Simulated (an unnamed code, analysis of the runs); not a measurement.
## From contact to tunnelling in a linear In chain

Aim: how does the conductance of a linear In chain fall as one bond is opened?

Calculated with the unnamed code; DFT LDA, plane waves, PAW; relaxation of a chain's period, in the first sound run; inputs show where later runs differ.

## (1) The structure

The cell holds 1 atom: 1 In. Its edges and angles: a = 7.500 Å, b = 7.500 Å, c = 2.641 Å, α = 90.0°, β = 90.0°, γ = 90.0°. Vacuum lies along a and b. The structure's axis is c.

## (2) The relaxed wire

Band widths follow the bond lengths, so the chain is relaxed first. The atoms and the third cell vector are free; the box across stays fixed as vacuum. Moments are seeded so that a magnetic state can form if it lies lower. A Fermi-Dirac smearing is set since the result may be a metal. The pressure printed is a third of the stress's trace over the whole box, vacuum included; only the stress along the axis is relaxed.

Input file input.yaml:

```yaml
crystal:
  lattice:
    - [7.5, 0.0, 0.0]
    - [0.0, 7.5, 0.0]
    - [0.0, 0.0, 2.6412]
  atoms:
    - { symbol: In, position: [0.5, 0.5, 0.0], spin: 0.5 }
magnetization:
  spin_polarized: true
kpoints:
  mp_grid: { grid: [1, 1, 31] }
scf:
  occupations: { method: fermi_dirac, width: 0.05 }
hamiltonian:
  xc: lda
relax:
  cell: { fix: [a, b, alpha, beta, gamma] }
  max_steps: 60
```

Command:

```sh
> dft run input.yaml --threads 4 --pin off --max-ram 8192MiB --backend cpu --events-out ev --progress --plain --runs-dir out
```

Planned after this: the perfect wire; transmission, stretch of the bond -0.2 Å; transmission, stretch of the bond 0.3 Å; landauer integrals; the open system, stretch of the bond 0.7 Å; transmission between the leads, stretch of the bond 1.2 Å; transmission between the leads, stretch of the bond 1.8 Å; conductance and thermopower from T(E); transmission between the leads, stretch of the bond 2.5 Å; transmission, stretch of the bond 3.3 Å; the open system, stretch of the bond 4.2 Å; side by side; fit; A repeat with changed settings; A varied input. Settings of the main run: stretch of the bond -0.2 Å, cutoff 420 eV, 1×1×4 k-mesh, smearing width 0.05 eV.

**Question.** What will these runs give for the conductance, bond stretched by -0.2 Å; conductance, bond stretched by 4.2 Å; and mean slope of −ln G over the 4 widest gaps?

The conductance falls from 2.95 G₀ to 0.00390 G₀ as the bond goes from -0.2 to 4.2 Å of stretch. The fit over the 4 widest gaps begins near contact or bends, so its slope of 1.98 per Å is a mean and no vacuum decay constant. The other bonds were kept at the relaxed length, so the jump to contact of a real chain is absent.

```
conductance, bond stretched by -0.2 Å      : 2.95 G₀
conductance, bond stretched by 0.3 Å       : 2.85 G₀
conductance, bond stretched by 0.7 Å       : 2.23 G₀
conductance, bond stretched by 1.2 Å       : 1.23 G₀
conductance, bond stretched by 1.8 Å       : 0.451 G₀
conductance, bond stretched by 2.5 Å       : 0.119 G₀
conductance, bond stretched by 3.3 Å       : 0.0242 G₀
conductance, bond stretched by 4.2 Å       : 0.00390 G₀
mean slope of −ln G over the 4 widest gaps : 1.98 per Å, one decade in 1.16 Å
```

Transport is coherent and elastic here: the atoms are frozen, so scattering by vibrations plays no part. In 3 runs the program finds the step of the lead's Hamiltonian too large, so longer leads may change the transmission. The lead's cell of one atom keeps the chain straight and evenly spaced; a zigzag or dimerised form may lie lower.

Measured cost of this study's runs, whether or not they are used above (unnamed code, In), all on 4 threads of AMD EPYC 7R43 (Zen 3), shared host:

| run | level | atoms | k-mesh | cutoff | runs | wall time |
| --- | --- | --- | --- | --- | --- | --- |
| cell relaxation | LDA, spin-polarised | 1 | 1×1×31 | 420 eV | 1 | 6.7 s |
| SCF and transmission | LDA | 1 | 1×1×30 | 420 eV | 1 | 15 s |
| SCF, transmission and DOS | LDA | 12 | 1×1×4 | 420 eV | 8 | 76 s to 1.9 min each |
| SCF, transmission and DOS (altered settings) | LDA | 12 | 1×1×4 | 350 eV | 1 | 70 s |
| SCF, transmission and DOS (altered settings) | LDA | 12 | 1×1×4 | 420 eV | 1 | 98 s |

[Logs are printed without paths, hosts, clocks, repeated set-up lines and the standing remarks that a program may print on its own settings, such as how far it seeks lower states.]

[Hosts, paths, dates, database ids (printed as entryN), source tags and the programs' standing remarks are cut or masked in the printed files.]
